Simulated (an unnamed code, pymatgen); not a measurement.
# TiGa₄: how the pattern answers vacancies on the Ti site 2

Space group Im-3m (no. 229), a = 5.9071 Å.

```csv
site,atom,x,y,z
8c,Ga,1/4,1/4,1/4
2a,Ti,0,0,0
```

The structure is made up (other elements in a known structure type) and was relaxed with DFT (PBEsol) in that symmetry; it need not be stable.

Simulated with pymatgen: kinematic powder X-ray diffraction, neutral independent atoms without anomalous dispersion, Lorentz-polarisation factor of an unpolarised beam without monochromator; no thermal factor.

Radiation: Cu Kα (mean) X-rays, λ = 1.54184 Å; lines of intensity 0.1 or more. Sites are counted in the order of the table. The series: vacancies on the Ti site 2. At x = 0.3 the mixed sites hold 0.7 Ti (multiplicity 2), and the other members scale with x.

The cell is held, so positions stay and only intensities move (strongest line of each pattern = 100). Lines of equal d are named together, the strongest family first.

| 2θ (°) | hkl | x = 0 | 0.15 | 0.3 |
| --- | --- | --- | --- | --- |
| 21.27 | 110 | 13.6 | 10.2 | 7.2 |
| 30.26 | 200 | 70.6 | 77.9 | 86.0 |
| 37.29 | 211 | 5.9 | 4.4 | 3.1 |
| 43.32 | 220 | 100.0 | 100.0 | 100.0 |
| 48.75 | 310 | 2.5 | 1.9 | 1.4 |
| 53.76 | 222 | 18.5 | 20.4 | 22.4 |
| 58.46 | 321 | 2.8 | 2.1 | 1.5 |
| 62.94 | 400 | 15.7 | 15.7 | 15.7 |
| 67.24 | 411+330 | 1.3 | 1.0 | 0.7 |
| 71.41 | 420 | 23.2 | 25.4 | 27.9 |
| 75.49 | 332 | 0.6 | 0.5 | 0.3 |
| 79.49 | 422 | 31.1 | 31.2 | 31.2 |
| 83.43 | 431+510 | 1.4 | 1.0 | 0.7 |
| 91.26 | 521 | 0.7 | 0.6 | 0.4 |
| 95.17 | 440 | 10.4 | 10.4 | 10.5 |
| 99.10 | 530+433 | 0.7 | 0.5 | 0.3 |
| 103.08 | 442+600 | 13.0 | 14.3 | 15.7 |
| 107.12 | 532+611 | 0.9 | 0.7 | 0.5 |
| 111.26 | 620 | 18.2 | 18.3 | 18.3 |
| 115.51 | 541 | 0.6 | 0.5 | 0.3 |
| 119.92 | 622 | 10.3 | 11.3 | 12.4 |

Among lines that reach an intensity of 2 and stay in both lists, at x = 0.3 200 rises most in proportion (70.6 to 86.0) and 110 falls most (13.6 to 7.2). Each list is scaled to its own strongest line, so a change of that line moves all others; ratios of lines are what counts.

**Question.** A further sample has I(200) = 80.53 and I(110) = 9.20. What is x?

The ratio I(200)/I(110) runs 5.187 at 0, 7.603 at 0.15, 11.858 at 0.3. The sample's 8.753 interpolates to 0.198 on a logarithmic scale of the ratio; the value used was 0.2.

The same ends with neutrons of λ = 1.225 Å (no thermal factor), 2θ from 0° to 80°, the lines of either list (24 at most); a dash means under 0.1:

```csv
2θ (°),hkl,x = 0,0.3
16.86,110,4.4,2.3
23.94,200,100.0,100.0
29.43,211,3.0,1.6
34.11,220,63.7,73.5
38.28,310,1.8,1.0
42.10,222,46.6,46.6
45.66,321,2.7,1.4
49.01,400,16.7,19.3
52.20,411+330,1.6,0.8
55.25,420,88.3,88.3
58.20,332,0.9,0.5
61.06,422,47.1,54.4
63.84,431+510,2.4,1.2
69.21,521,1.4,0.7
71.83,440,18.8,21.7
74.40,530+433,1.3,0.7
76.94,442+600,69.4,69.4
79.46,532+611,1.8,0.9
```

Wall times in the study that this comes from, which may hold more runs than are used here (TiGa4), all on 4 threads of Arm Neoverse V2, shared host:

| program | run | level | atoms | k-mesh | cutoff | runs | wall time |
| --- | --- | --- | --- | --- | --- | --- | --- |
| pymatgen | X-ray powder pattern | – | – | – | – | 4 | 1.4 to 1.6 s each |
| pymatgen | neutron powder pattern | – | – | – | – | 2 | 1.4 to 1.6 s each |
| unnamed code | cell relaxation | PBEsol | 5 | 7×7×7 | 420 eV | 1 | 6.4 s |

[Logs are printed without paths, hosts, clocks, repeated set-up lines and the standing remarks that a program may print on its own settings, such as how far it seeks lower states.]

[A formula made up here can match a known compound.]
